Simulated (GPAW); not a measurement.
Computed results, one entry a study.

```
! title: Settings that the conductance of an In chain with a Cl atom on top of one atom needs
! method: GPAW LCAO, PAW setups; Landauer transmission from Green's functions with principal layers (ASE), zero bias (and 1 further level or step)
! program: GPAW 26.7.0
! settings of one run: szp(dzp) basis, LDA, grid spacing 0.2 Å, smearing width 0.1 eV, energies (-3, 3, 0.075) eV, broadening 0.0001 eV, 1×1×3 SCF mesh, 13 k-points along the leads, period 8.85 Å, temperature 300 K, bias (0.1, 0.2, 0.5, 1, 1.5, 2) V
! cost: 17 runs, 8.6 min in all on 2 threads of Arm Neoverse V2, shared host (the runs of this entry)
! notes: The geometry was built from estimated bond lengths and not relaxed, so the numbers describe this model structure. Spin-orbit coupling is left out, which matters for the heavy atoms here. The currents use the zero-bias T(E) throughout, which holds only while the bias is small against the distance to the nearest feature.
! conductance at the base settings: 1.60 G₀
! range over the lead periods between scatterer and principal layer (0 to 6): 1.58 to 1.62 G₀
! range over the energy step (0.0125 to 0.2 eV): 1.56 to 1.61 G₀
! range over the width of the vacuum box (5 to 13 Å): 0.919 to 1.61 G₀
! range over the periods in a principal layer (1 to 4): 1.33 to 1.60 G₀
CELL_PARAMETERS angstrom
9.00000 0.00000 0.00000
0.00000 9.00000 0.00000
0.00000 0.00000 32.45000
ATOMIC_POSITIONS crystal
In 0.50000 0.50000 0.04545
In 0.50000 0.50000 0.13636
In 0.50000 0.50000 0.22727
In 0.50000 0.50000 0.31818
In 0.50000 0.50000 0.40909
In 0.50000 0.50000 0.50000
Cl 0.74676 0.50000 0.50000
In 0.50000 0.50000 0.59091
In 0.50000 0.50000 0.68182
In 0.50000 0.50000 0.77273
In 0.50000 0.50000 0.86364
In 0.50000 0.50000 0.95455
```

[Logs are printed without paths, hosts, clocks, repeated set-up lines and the standing remarks that a program may print on its own settings, such as how far it seeks lower states.]

[Hosts, paths, dates, database ids (printed as entryN), source tags and the programs' standing remarks are cut or masked in the printed files.]
